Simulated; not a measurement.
# SrCaC4 (Ca on 50 % of the Sr sites, one arrangement): spectral function in the small cell's zone, part 2 of 4

Wanted: the spectral function A(k,E) of SrCaC4 (Ca on 50 % of the Sr sites, one arrangement) along the parent's path.

DFT, PBEsol, plane-wave PAW, default files, scalar-relativistic.

So far: Starting point; Relaxation.

The structure was built from a prototype and need not be the compound's stable phase.

## (3) Unfolding onto the small cell

The supercell folds the bands of 4 small cells together. Projecting each state on the small cell's wave vectors undoes that and gives the initial-state part of what angle-resolved photoemission maps, without matrix elements.

input.yaml

```yaml
crystal:
  lattice:
    - [6.8205777678, 0.0, 0.0]
    - [0.0, -8.6306722932, 0.0]
    - [2.2363278701, 4.3153361466, -7.1942815194]
  atoms:
    - { symbol: Sr, position: [0.5, 0.4669267698, 0.25] }
    - { symbol: Sr, position: [0.5, 0.9669267698, 0.25] }
    - { symbol: Ca, position: [0.0, 0.7186252114, 0.25] }
    - { symbol: Ca, position: [0.0, 0.2186252114, 0.25] }
    - { symbol: Ca, position: [0.5, 0.0313747886, 0.75] }
    - { symbol: Ca, position: [0.5, 0.5313747886, 0.75] }
    - { symbol: Sr, position: [0.0, 0.2830732302, 0.75] }
    - { symbol: Sr, position: [0.0, 0.7830732302, 0.75] }
    - { symbol: C, position: [0.2590535643, 0.7948878165, 0.4350452125] }
    - { symbol: C, position: [0.2590535643, 0.2948878165, 0.4350452125] }
    - { symbol: C, position: [0.7888299167, 0.0428613874, 0.4461488396] }
    - { symbol: C, position: [0.7888299167, 0.5428613874, 0.4461488396] }
    - { symbol: C, position: [0.7409464357, 0.6098426039, 0.0649547875] }
    - { symbol: C, position: [0.7409464357, 0.1098426039, 0.0649547875] }
    - { symbol: C, position: [0.2111700833, 0.8467125478, 0.0538511604] }
    - { symbol: C, position: [0.2111700833, 0.3467125478, 0.0538511604] }
    - { symbol: C, position: [0.7111700833, 0.7071386126, 0.5538511604] }
    - { symbol: C, position: [0.7111700833, 0.2071386126, 0.5538511604] }
    - { symbol: C, position: [0.2409464357, 0.9551121835, 0.5649547875] }
    - { symbol: C, position: [0.2409464357, 0.4551121835, 0.5649547875] }
    - { symbol: C, position: [0.2888299167, 0.9032874522, 0.9461488396] }
    - { symbol: C, position: [0.2888299167, 0.4032874522, 0.9461488396] }
    - { symbol: C, position: [0.7590535643, 0.1401573961, 0.9350452125] }
    - { symbol: C, position: [0.7590535643, 0.6401573961, 0.9350452125] }
kpoints:
  mp_grid: { grid: [6, 4, 4] }
scf:
  occupations: { method: fermi_dirac, width: 0.05 }
  n_extra_bands: 25
hamiltonian:
  xc: pbesol
  pseudopotentials: { kind: paw }
output:
  forces: true
  stress: true
  efg: { contact_densities: true }
  dos:
    projected:
      site_lists:
        Sr1: [0, 1, 6, 7]
        Ca3: [2, 3, 4, 5]
        C9: [8, 9, 12, 13, 18, 19, 22, 23]
        C11: [10, 11, 14, 15, 16, 17, 20, 21]
    de: 0.05
    e_range: [-30, 12]
    method: { smearing: { sigma: 0.1, scheme: gaussian } }
  eigenstates:
    kpoints:
      - [0.0, 0.0, 0.0]
      - [0.0, -0.143898, 0.071949]
      - [0.0, -0.287796, 0.143898]
      - [0.0, -0.431694, 0.215847]
      - [0.0, 0.424408, 0.287796]
      - [0.0, 0.28051, 0.359745]
      # [... 32 more points ...]
      - [0.0, -0.330253, -0.3348735]
      - [0.0, -0.1651265, -0.41743675]
    e_range: [-9.0, 4.0]
    unfold: { supercell_matrix: [[1, 1, 0], [2, -2, 0], [-1, 1, -1]] }
```

Command:

```bash
$ dft run input.yaml --threads 8 --pin off --max-ram 12288MiB --backend cpu --events-out ev --progress --plain --runs-dir out
```

Numbers of over 12 decimals in the logs are rounded to 6 here.

What it wrote:

```text
[...]
Sr: output.efg is read without spin–orbit coupling, which moves field gradients at and beside such atoms by some per cent and up to a factor of two; PAW files take it under magnetization.noncollinear and magnetization.spin_orbit
[...]
Crystal: 24 atoms, lattice volume = 423.500 Å³
Basis set: ecut = 420 eV, 8289 PW (Γ), exchange–correlation on 96×120×120 points (8 copies of the dense FFT grid, shifted against one another)
Bands: 97, of which v1, the nominal top of the filled ones, is band 72 counted from 1 (71 counted from 0)
Symmetry: 8 space group operations
[...]
k-points: 34 of 96
[...]
SCF iter   1: F=—  HF=-25088.790535 eV  |F-HF|=—  |Δ(HF+E_count)|=         —  Δρ=5.73e-3  dr2=1.76e-1  ethr=1.77e-3  ⟨swp⟩=9.1  Hψ=17040  notcnv=0  defer=287
[...]
SCF iter   7: F=-25088.754932 eV  HF=-25088.754932 eV  |F-HF|=1.59e-8  |Δ(HF+E_count)|=   1.01e-7  Δρ=1.87e-6  dr2=1.38e-8  ethr=6.94e-11  ⟨swp⟩=17.0  Hψ=22399  notcnv=0
SCF 1 converged in 7 iterations: F = -25088.754932 eV  dr2 = 1.38e-8
[...]
NSCF: frozen V_eff on 40 k-points
SCF converged after 7 iterations
Free energy (F): -25088.754932 eV
[...]
Internal energy: -25088.754932 eV  (E = F + TS)
E sigma→0 (E₀):  -25088.754932 eV
Fermi energy:    5.416345 eV
[...]
--- Forces (eV/Å), atoms counted from 1 ---
  atom   1  Sr    -0.00000000    -0.00168581     0.00000000
  atom   2  Sr    -0.00000000    -0.00168581     0.00000000
  atom   3  Ca     0.00000000     0.00053454     0.00000000
  atom   4  Ca     0.00000000     0.00053454     0.00000000
  atom   5  Ca     0.00000000    -0.00053454     0.00000000
  atom   6  Ca     0.00000000    -0.00053454     0.00000000
  atom   7  Sr     0.00000000     0.00168581     0.00000000
  atom   8  Sr     0.00000000     0.00168581     0.00000000
  atom   9  C     -0.00248757     0.00506741     0.00560441
  atom  10  C     -0.00248757     0.00506741     0.00560441
  atom  11  C     -0.00090868    -0.00063348    -0.00034171
  atom  12  C     -0.00090868    -0.00063348    -0.00034171
  atom  13  C      0.00248757     0.00506741    -0.00560441
  atom  14  C      0.00248757     0.00506741    -0.00560441
  atom  15  C      0.00090868    -0.00063348     0.00034171
  atom  16  C      0.00090868    -0.00063348     0.00034171
  atom  17  C      0.00090868     0.00063348     0.00034171
  atom  18  C      0.00090868     0.00063348     0.00034171
  atom  19  C      0.00248757    -0.00506741    -0.00560441
  atom  20  C      0.00248757    -0.00506741    -0.00560441
  atom  21  C     -0.00090868     0.00063348    -0.00034171
  atom  22  C     -0.00090868     0.00063348    -0.00034171
  atom  23  C     -0.00248757    -0.00506741     0.00560441
  atom  24  C     -0.00248757    -0.00506741     0.00560441
  max |Σ_I F_I| component: 3.47e-18 eV/Å
--- Stress (GPa, compression-positive) ---
       -0.976380       0.000000      -0.896537
        0.000000      -2.025212       0.000000
       -0.896536       0.000000      -1.169327
  P = ⅓ Tr σ = -1.3903 GPa (-13.903 kbar)
--- PAW observables at the nuclei: V_zz in 10²¹ V/m², potentials from the cell's mean, atoms counted from 1 ---
  atom   1  Sr V_zz =    +2.150992   η = 0.5258   by run symmetry: allowed
            electrostatic potential = -5506.483548 V   contact ρ = 400382.263652 e/Å³
  atom   2  Sr V_zz =    +2.150992   η = 0.5258   by run symmetry: allowed
            electrostatic potential = -5506.483548 V   contact ρ = 400382.263652 e/Å³
  atom   3  Ca V_zz =    +0.956548   η = 0.7715   by run symmetry: allowed
            electrostatic potential = -2212.709759 V   contact ρ = 41138.198273 e/Å³
  atom   4  Ca V_zz =    +0.956548   η = 0.7715   by run symmetry: allowed
            electrostatic potential = -2212.709759 V   contact ρ = 41138.198273 e/Å³
  atom   5  Ca V_zz =    +0.956548   η = 0.7715   by run symmetry: allowed
            electrostatic potential = -2212.709759 V   contact ρ = 41138.198273 e/Å³
  atom   6  Ca V_zz =    +0.956548   η = 0.7715   by run symmetry: allowed
            electrostatic potential = -2212.709759 V   contact ρ = 41138.198273 e/Å³
  atom   7  Sr V_zz =    +2.150992   η = 0.5258   by run symmetry: allowed
            electrostatic potential = -5506.483548 V   contact ρ = 400382.263652 e/Å³
  atom   8  Sr V_zz =    +2.150992   η = 0.5258   by run symmetry: allowed
            electrostatic potential = -5506.483548 V   contact ρ = 400382.263652 e/Å³
  atom   9  C  V_zz =    -6.546570   η = 0.0096   by run symmetry: allowed
            electrostatic potential = -414.035866 V   contact ρ = 863.720949 e/Å³
  atom  10  C  V_zz =    -6.546570   η = 0.0096   by run symmetry: allowed
            electrostatic potential = -414.035866 V   contact ρ = 863.720949 e/Å³
  atom  11  C  V_zz =    -6.531029   η = 0.0385   by run symmetry: allowed
            electrostatic potential = -414.099851 V   contact ρ = 863.658295 e/Å³
  atom  12  C  V_zz =    -6.531029   η = 0.0385   by run symmetry: allowed
            electrostatic potential = -414.099851 V   contact ρ = 863.658295 e/Å³
  atom  13  C  V_zz =    -6.546570   η = 0.0096   by run symmetry: allowed
            electrostatic potential = -414.035866 V   contact ρ = 863.720949 e/Å³
  atom  14  C  V_zz =    -6.546570   η = 0.0096   by run symmetry: allowed
            electrostatic potential = -414.035866 V   contact ρ = 863.720949 e/Å³
  atom  15  C  V_zz =    -6.531029   η = 0.0385   by run symmetry: allowed
            electrostatic potential = -414.099851 V   contact ρ = 863.658295 e/Å³
  atom  16  C  V_zz =    -6.531029   η = 0.0385   by run symmetry: allowed
            electrostatic potential = -414.099851 V   contact ρ = 863.658295 e/Å³
  atom  17  C  V_zz =    -6.531029   η = 0.0385   by run symmetry: allowed
            electrostatic potential = -414.099851 V   contact ρ = 863.658295 e/Å³
  atom  18  C  V_zz =    -6.531029   η = 0.0385   by run symmetry: allowed
            electrostatic potential = -414.099851 V   contact ρ = 863.658295 e/Å³
  atom  19  C  V_zz =    -6.546570   η = 0.0096   by run symmetry: allowed
            electrostatic potential = -414.035866 V   contact ρ = 863.720949 e/Å³
  atom  20  C  V_zz =    -6.546570   η = 0.0096   by run symmetry: allowed
            electrostatic potential = -414.035866 V   contact ρ = 863.720949 e/Å³
  atom  21  C  V_zz =    -6.531029   η = 0.0385   by run symmetry: allowed
            electrostatic potential = -414.099851 V   contact ρ = 863.658295 e/Å³
  atom  22  C  V_zz =    -6.531029   η = 0.0385   by run symmetry: allowed
            electrostatic potential = -414.099851 V   contact ρ = 863.658295 e/Å³
  atom  23  C  V_zz =    -6.546570   η = 0.0096   by run symmetry: allowed
            electrostatic potential = -414.035866 V   contact ρ = 863.720949 e/Å³
  atom  24  C  V_zz =    -6.546570   η = 0.0096   by run symmetry: allowed
            electrostatic potential = -414.035866 V   contact ρ = 863.720949 e/Å³
--- Band table (eV; the first three rows and the last of 34) ---
  k-point 0: bands = [... 68 lower, 3.8392, 3.8953, 4.1720, 4.1720, 6.2995, 7.5112, 7.9842, 7.9842, ... 21 higher]
  k-point 1: bands = [... 68 lower, 3.9254, 4.0294, 4.0500, 4.3490, 6.6597, 7.6547, 8.0954, 8.2600, ... 21 higher]
  k-point 2: bands = [... 68 lower, 4.0146, 4.0146, 4.0356, 4.4375, 7.5684, 7.5684, 8.0917, 8.0917, ... 21 higher]
  k-point 33: bands = [... 68 lower, 3.9269, 4.0922, 4.0922, 4.1557, 7.2810, 7.7167, 8.1041, 8.1041, ... 21 higher]
```

Wall time 22 s (8 threads of Intel Xeon at 2.60GHz (Ice Lake), shared host); peak memory 2.7 GiB.

This step gave:

* pressure: -1.390 GPa
* gap on the k-mesh: 1.862 eV
* zero of energy: valence-band maximum
* share of occupied states in no projected shell: 0.0136 of the occupied states in the window

A(k,E), total over k along the path and E. Zero: valence-band maximum.

Ten even steps from '0' (0.02 eV⁻¹) to '9' (3.65 eV⁻¹), each cell a mean:
```
544644321112455556421234432366
446543211111255443221142112355
331100220000133332234531123333
100000012000201111222100000000
000000001212000000000000000000
000000000110000000000000000000
000000000000000000000000000000
000000000000000000000000000000
223333322111122222111123333333
887644556677678887666654445677
887765445787788889876644457876
433468876545554444454479997666
444333444444444444456654321222
223322334444432222345542211111
112234444444331112333345555555
222222110000012222100001112111
000000000000000000000000000000
000000000000000000000000000000
000000000000000000000000000000
000000000000000000000000000000
000000000000000000000000000000
000000000000000000000000000000
```
Columns: k along the path (Å⁻¹) from 0 to 4.81 (not evenly spaced); rows upwards: E (eV) from -7.72 to 4.68.

Peaks of A(k,E) at the labelled points: for each region the eleven nearest the zero at most, each over 6 % of that point's highest, and the highest may be left out; weight and spread sum the levels within three half widths or 0.3 eV, so near peaks share levels. Peaks of the spectral function, the first 40 of 58 rows:

| point | weight on | E (eV) | A (1/eV) | weight near the peak | rms spread of levels (eV) |
| --- | --- | --- | --- | --- | --- |
| Γ | total | -4.14 | 1.554 | 0.922 | 0 |
| Γ | total | -3.1 | 0.715 | 1.037 | 0.273 |
| Γ | total | -2.54 | 1.634 | 1.963 | 0.38 |
| Γ | total | -2 | 2.228 | 1.916 | 0.277 |
| Γ | total | -1.02 | 3.851 | 4.904 | 0.303 |
| Γ | total | -0.6 | 3.738 | 3.798 | 0.224 |
| Γ | total | 3.08 | 1.763 | 0.959 | 0 |
| Γ | total | 3.7 | 1.714 | 1.661 | 0.261 |
| Γ | total | 4.24 | 2.214 | 2.407 | 0.318 |
| C | total | -3.48 | 2.111 | 2.081 | 0.23 |
| C | total | -3.26 | 2.045 | 1.99 | 0.202 |
| C | total | -2.32 | 2.054 | 2.703 | 0.28 |
| C | total | -1.74 | 3.619 | 3.769 | 0.328 |
| C | total | -0.5 | 2.745 | 2.044 | 0.172 |
| C | total | 3.12 | 1.502 | 0.891 | 0 |
| C | total | 4.02 | 0.909 | 0.531 | 0.085 |
| C_2 | total | -3.48 | 2.111 | 2.081 | 0.23 |
| C_2 | total | -3.26 | 2.045 | 1.99 | 0.202 |
| C_2 | total | -2.32 | 2.054 | 2.703 | 0.28 |
| C_2 | total | -1.74 | 3.619 | 3.769 | 0.328 |
| C_2 | total | -0.5 | 2.745 | 2.044 | 0.172 |
| C_2 | total | 3.12 | 1.502 | 0.891 | 0 |
| C_2 | total | 4.02 | 0.909 | 0.531 | 0.085 |
| Y_2 | total | -3.34 | 2.247 | 1.728 | 0.126 |
| Y_2 | total | -2.54 | 2.411 | 2.037 | 0.303 |
| Y_2 | total | -1.84 | 2.011 | 2.743 | 0.265 |
| Y_2 | total | -1.3 | 3.587 | 4.766 | 0.397 |
| Y_2 | total | -0.76 | 3.568 | 4.096 | 0.278 |
| Y_2 | total | 1.86 | 1.604 | 0.971 | 0 |
| Y_2 | total | 3.7 | 0.468 | 0.339 | 0.252 |
| Y_2 | total | 4.48 | 0.725 | 1.258 | 0.274 |
| M_2 | total | -3.06 | 3.149 | 2.124 | 0.195 |
| M_2 | total | -2.32 | 3.091 | 1.675 | 0 |
| M_2 | total | -1.42 | 3.505 | 2.232 | 0.136 |
| M_2 | total | -0.64 | 3.333 | 2.111 | 0.113 |
| M_2 | total | 3.14 | 2.909 | 2.017 | 0.174 |
| M_2 | total | 4.38 | 0.784 | 1.45 | 0.249 |
| D | total | -3.38 | 2.805 | 2.028 | 0.128 |
| D | total | -1.98 | 3.529 | 3.754 | 0.189 |
| D | total | -1.7 | 3.93 | 3.975 | 0.222 |

Edge weights, by row:

| state (among the solved points) | E (eV) | k1 | k2 | k3 | weight |
| --- | --- | --- | --- | --- | --- |
| valence top | 0 | 0.75 | 0.25 | 0 | 0.5 |
| valence top | 0 | 0.25 | 0.75 | 0 | 0.5 |
| conduction bottom | 1.862 | 0.5 | 0.5 | 0 | 0.971 |
| conduction bottom | 1.862 | 0 | 0 | 0 | 0.029 |

The DOS has structure finer than the step of the table below, so its rows give means over 1 eV, whole bins alone (the curve runs from -21.4 to 6.25 eV). Peaks (eV: height): total -19.5: 109, -15.0: 88.8, -11.9: 44.2, -1.4: 35.8; C 2p -11.9: 10.4, -3.4: 10.6, -1.4: 33.7, -0.5: 24.8; C 2s -11.9: 30.4, -3.4: 9.45, -0.5: 5.47; Sr 5s -12.0: 0.774, -3.7: 0.637, -2.2: 1.11, -0.6: 0.767; Ca 4s -11.9: 0.540, -3.7: 1.05, -2.1: 0.506, -0.6: 0.820.

* holds the states left over by the projection beside any projected weight of its own, shared among the starred shells. DOS against E, zero at the valence-band maximum; means over each step; 7 of 10 lines; values in states/eV/cell:

| E (eV) | total | C 2p | C 2s | Sr 5s | Ca 4s | Sr 5p | Sr 4d* = Ca 3d* |
| --- | --- | --- | --- | --- | --- | --- | --- |
| -20 | 17.7 | 0.174 | 0.0686 | 0.0204 | 0.00566 | 0 | 0 |
| -19 | 6.34 | 0.0595 | 0.0187 | 0.00538 | 0.00247 | 0 | 0 |
| -18 | 0 | 0 | 0 | 0 | 0 | 0 | 0 |
| -17 | 0 | 0 | 0 | 0 | 0 | 0 | 0 |
| -16 | 0.00162 | 0 | 1.0e-4 | 2.3e-6 | 1.4e-5 | 0 | 0 |
| -15 | 24.0 | 0.520 | 0.518 | 0.0396 | 0.0684 | 0 | 0 |
| -14 | 0 | 0 | 0 | 0 | 0 | 0 | 0 |
| -13 | 0.00150 | 3.1e-4 | 9.3e-4 | 1.5e-4 | 8.1e-5 | 2.0e-5 | 0 |
| -12 | 16.0 | 3.73 | 10.9 | 0.288 | 0.239 | 0.632 | 0.0385 |
| -11 | 0.00988 | 0.00235 | 0.00682 | 1.5e-5 | 6.9e-5 | 5.1e-4 | 3.4e-5 |
| -10 | 0 | 0 | 0 | 0 | 0 | 0 | 0 |
| -9 | 0 | 0 | 0 | 0 | 0 | 0 | 0 |
| -8 | 0 | 0 | 0 | 0 | 0 | 0 | 0 |
| -7 | 0 | 0 | 0 | 0 | 0 | 0 | 0 |
| -6 | 0 | 0 | 0 | 0 | 0 | 0 | 0 |
| -5 | 0 | 0 | 0 | 0 | 0 | 0 | 0 |
| -4 | 7.20 | 3.42 | 2.90 | 0.257 | 0.431 | 0.0561 | 0.0511 |
| -3 | 9.29 | 4.69 | 3.89 | 0.206 | 0.223 | 0.0580 | 0.0843 |
| -2 | 17.3 | 15.2 | 0.743 | 0.539 | 0.337 | 0.148 | 0.137 |
| -1 | 22.9 | 19.9 | 1.58 | 0.252 | 0.299 | 0.165 | 0.349 |
| 0 | 7.34 | 5.25 | 1.33 | 0.173 | 0.122 | 0.0200 | 0.208 |
| 1 | 0 | 0 | 0 | 0 | 0 | 0 | 0 |
| 2 | 0.579 | 0.364 | 0.00220 | 4.5e-5 | 1.2e-4 | 1.1e-4 | 0.106 |
| 3 | 5.14 | 3.00 | 0.0340 | 0.0135 | 0.00723 | 0.00487 | 1.04 |
| 4 | 11.3 | 6.80 | 0.0981 | 0.0893 | 0.0907 | 0.0148 | 2.08 |
| 5 | 12.3 | 7.37 | 0.143 | 0.256 | 0.140 | 0.0102 | 2.18 |

Simulated valence spectra by photon energy, shown to 13 eV, since a deeper line would dwarf them at some energies; the 100 % can be that line's tail at the edge; this run's widths, added to any smearing of the DOS itself: Gaussian 0.2 eV, Lorentzian 0.2 eV. Table of intensity by binding energy, zero at the valence-band maximum; values in % of the maximum within 13 eV:

| binding energy (eV) | 21.2 eV | 100 eV | 150 eV | 1486.7 eV | 5414.7 eV |
| --- | --- | --- | --- | --- | --- |
| -1 | 1.42 | 1.02 | 0.816 | 0.547 | 0.612 |
| 0 | 16.0 | 12.5 | 10.2 | 6.39 | 6.55 |
| 1 | 58.5 | 34.2 | 24.5 | 8.61 | 8.42 |
| 2 | 56.2 | 33.1 | 23.8 | 9.81 | 12.8 |
| 3 | 19.8 | 24.3 | 22.2 | 18.6 | 19.0 |
| 4 | 13.7 | 17.4 | 16.0 | 14.5 | 16.5 |
| 5 | 0.986 | 1.07 | 0.967 | 0.994 | 1.18 |
| 6 | 0.446 | 0.497 | 0.464 | 0.633 | 0.807 |
| 7 | 0.267 | 0.353 | 0.348 | 0.618 | 0.825 |
| 8 | 0.180 | 0.329 | 0.343 | 0.726 | 0.992 |
| 9 | 0.131 | 0.402 | 0.433 | 0.970 | 1.33 |
| 10 | 0.0996 | 0.705 | 0.757 | 1.53 | 2.05 |
| 11 | 0.0785 | 2.71 | 2.79 | 3.95 | 4.74 |
| 12 | - | 91.0 | 91.0 | 91.5 | 92.4 |

Maxima picked by a test of local sharpness, so broad peaks and shoulders can be missing; peaks within 0.45 eV of a curve's cut are left out. Valence peaks, by row:

| photon energy (eV) | binding energy (eV) | height (% of the maximum within 13 eV) | main shell | its share (%) |
| --- | --- | --- | --- | --- |
| 21.2 | 3.421 | 39.11 | C 2p | 80.77 |
| 21.2 | 1.421 | 100 | C 2p | 97.17 |
| 21.2 | 0.5711 | 76.91 | C 2p | 90.53 |
| 100 | 19.57 | 240.1 | Ca 3p | 99.23 |
| 100 | 15.07 | 49.02 | Sr 4p | 85.78 |
| 100 | 11.92 | 100 | C 2s | 87.24 |
| 100 | 3.421 | 51.25 | C 2s | 66.44 |
| 100 | 1.421 | 54.74 | C 2p | 89.67 |
| 100 | 0.5711 | 56.33 | C 2p | 62.45 |
| 150 | 19.57 | 417.4 | Ca 3p | 99.61 |
| 150 | 15.07 | 98.71 | Sr 4p | 93.22 |
| 150 | 11.92 | 100 | C 2s | 91.12 |
| 150 | 3.421 | 47.28 | C 2s | 75.21 |
| 150 | 1.421 | 37.75 | C 2p | 84.7 |
| 150 | 0.5711 | 44.78 | C 2p | 51.16 |
| 1487 | 19.57 | 790.1 | Ca 3p | 99.71 |
| 1487 | 15.07 | 1152 | Sr 4p | 99.44 |
| 1487 | 11.92 | 100 | C 2s | 93.57 |
| 1487 | 3.471 | 40.94 | C 2s | 88.84 |
| 1487 | 2.121 | 10.25 | C 2s | 48.67 |
| 1487 | 0.5211 | 26.53 | C 2s | 72.22 |
| 5415 | 19.57 | 544.3 | Ca 3p | 99.38 |
| 5415 | 15.07 | 1956 | Sr 4p | 99.65 |
| 5415 | 11.92 | 100 | C 2s | 88.4 |
| 5415 | 3.471 | 42.73 | C 2s | 80.4 |
| 5415 | 2.221 | 15.12 | Sr 5s | 47.15 |
| 5415 | 0.5211 | 27.88 | C 2s | 64.93 |

The intensity has structure finer than the step of the table below, so its rows give means over 1 eV, whole bins alone (the curve runs from -21.4 to 1.45 eV). Peaks (eV: height): C K -11.9: 24.8, -3.4: 32.2, -1.4: 99.3, -0.5: 70.7; C K, E along x -1.3: 136; C K, E along y -11.9: 37.2, -3.4: 44.5, -1.4: 84.2, -0.5: 89.7; C K, E along z -11.9: 34.6, -3.4: 42.7, -1.4: 83.5, -0.5: 93.8.

Shapes are the site's partial DOS without matrix elements, which overweights lines from ligand s bands. Intensity against emission energy less the core level's binding energy, zero at the valence-band maximum; means over each step; values in % of the unpolarised maximum:

| emission energy less the core level's binding energy (eV) | C K | C K, E along x | C K, E along y | C K, E along z |
| --- | --- | --- | --- | --- |
| -20 | 0.561 | 0.643 | 0.505 | 0.534 |
| -19 | 0.323 | 0.294 | 0.342 | 0.332 |
| -18 | 0.0240 | 0.0183 | 0.0271 | 0.0265 |
| -17 | 0.0285 | 0.0199 | 0.0332 | 0.0322 |
| -16 | 0.0906 | 0.0701 | 0.102 | 0.0999 |
| -15 | 1.86 | 1.61 | 2.01 | 1.96 |
| -14 | 0.108 | 0.0550 | 0.137 | 0.131 |
| -13 | 0.342 | 0.0535 | 0.485 | 0.488 |
| -12 | 13.0 | 1.36 | 19.5 | 18.0 |
| -11 | 0.651 | 0.105 | 1.02 | 0.830 |
| -10 | 0.0979 | 0.0421 | 0.130 | 0.121 |
| -9 | 0.0748 | 0.0483 | 0.0896 | 0.0864 |
| -8 | 0.0826 | 0.0628 | 0.0931 | 0.0919 |
| -7 | 0.111 | 0.0884 | 0.122 | 0.122 |
| -6 | 0.177 | 0.138 | 0.195 | 0.199 |
| -5 | 0.413 | 0.265 | 0.466 | 0.507 |
| -4 | 13.2 | 3.73 | 16.8 | 19.1 |
| -3 | 19.3 | 9.64 | 25.7 | 22.4 |
| -2 | 56.2 | 69.5 | 49.5 | 49.6 |
| -1 | 70.5 | 82.7 | 62.5 | 66.4 |
| 0 | 21.3 | 6.38 | 30.2 | 27.2 |

Sums over each group's atoms; left-over states aren't shared out by site. Site centres, by row:

| group | element | shell | occupied states | centre of occupied part (eV) | centre up to the window's top (eV) |
| --- | --- | --- | --- | --- | --- |
| Sr1 | Sr | 5s | 1.779 | -4.264 | -2.103 |
| Sr1 | Sr | 4p | 22.84 | -15.05 | -15.05 |
| Sr1 | Sr | 5p | 1.079 | -7.776 | -7.42 |
| Ca3 | Ca | 4s | 1.728 | -4.272 | -2.789 |
| Ca3 | Ca | 3p | 23.64 | -19.57 | -19.57 |
| Ca3 | Ca | 4p | 0.3062 | -4.356 | -3.712 |
| C9 | C | 2s | 10.99 | -7.711 | -7.416 |
| C9 | C | 2p | 26.44 | -2.697 | -0.6441 |
| C11 | C | 2s | 11 | -7.426 | -7.212 |
| C11 | C | 2p | 26.41 | -2.447 | -0.6851 |

(Continued in part 3 of 4.)

[Logs are printed without paths, hosts, clocks, repeated set-up lines and the standing remarks that a program may print on its own settings, such as how far it seeks lower states.]

[Hosts, paths, dates, database ids (printed as entryN), source tags and the programs' standing remarks are cut or masked in the printed files.]

[Maps of the electrostatic potential energy from the program leave out the sawtooth potential of an applied field or a dipole correction, so their vacuum need not be flat; work functions include it.]
